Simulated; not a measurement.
```cif
data_lisc
_symmetry_space_group_name_H-M 'Pm-3m'
_symmetry_Int_Tables_number 221
_cell_length_a 3.4508
_cell_length_b 3.4508
_cell_length_c 3.4508
_cell_angle_alpha 90.000
_cell_angle_beta 90.000
_cell_angle_gamma 90.000
_cell_volume 41.09
loop_
_atom_site_label
_atom_site_type_symbol
_atom_site_symmetry_multiplicity
_atom_site_Wyckoff_symbol
_atom_site_fract_x
_atom_site_fract_y
_atom_site_fract_z
_atom_site_occupancy
Sc1 Sc 1 b 0.50000 0.50000 0.50000 1
Li1 Li 1 a 0.00000 0.00000 0.00000 1
_calc_subject 'Lattice dynamics of LiSc (built on the sites of a database entry of ScCu)'
_calc_method 'DFT PBEsol, scalar-relativistic, plane waves, PAW'
_calc_program 'unnamed code'
_calc_settings_of_one_run 'cutoff 420 eV, 12×12×12 k-mesh, 4×4×4 q-mesh, Methfessel-Paxton occupations, smearing width 0.15 eV'
_calc_cost '2 runs, 3 min in all on 4 threads of Arm Neoverse V2, shared host (the runs of this entry)'
_calc_notes 'The structure was built from a prototype and need not be the compound’s stable phase. With no gap, or one that is small against the smearing, the frequencies hang on the k mesh and the smearing, most of all near Kohn anomalies. The starting cell was built on a prototype and not taken from a measurement, so the phase need not exist. These are harmonic frequencies at zero temperature: anharmonic shifts, linewidths and thermal expansion are left out.'
_calc_space_group_within_0p01_a 'Pm-3m'
_calc_volume_per_atom '20.5 Å³'
_calc_electronic_character 'no gap on this mesh'
_calc_highest_optical_mode_at_the_zone_centre_no_lo_to_term '366 cm⁻¹'
_calc_lowest_optical_zone_centre_mode '366 cm⁻¹'
_calc_lowest_mode_on_the_q_mesh_acoustic_modes_at_gamma_apart '67.7 cm⁻¹'
_calc_highest_frequency_on_the_path_or_at_a_solved_wavevector '368 cm⁻¹'
_calc_zero_point_energy_per_atom '41.5 meV'
_calc_heat_capacity_at_300_k '22.3 J/(mol atoms K)'
_calc_vibrational_entropy_at_300_k '28.7 J/(mol atoms K)'
_calc_debye_temperature_second_moment '465 K'
_calc_imaginary_modes_on_the_4x4x4_q_mesh 'none'
```

[Logs are printed without paths, hosts, clocks, repeated set-up lines and the standing remarks that a program may print on its own settings, such as how far it seeks lower states.]

[Hosts, paths, dates, database ids (printed as entryN), source tags and the programs' standing remarks are cut or masked in the printed files.]
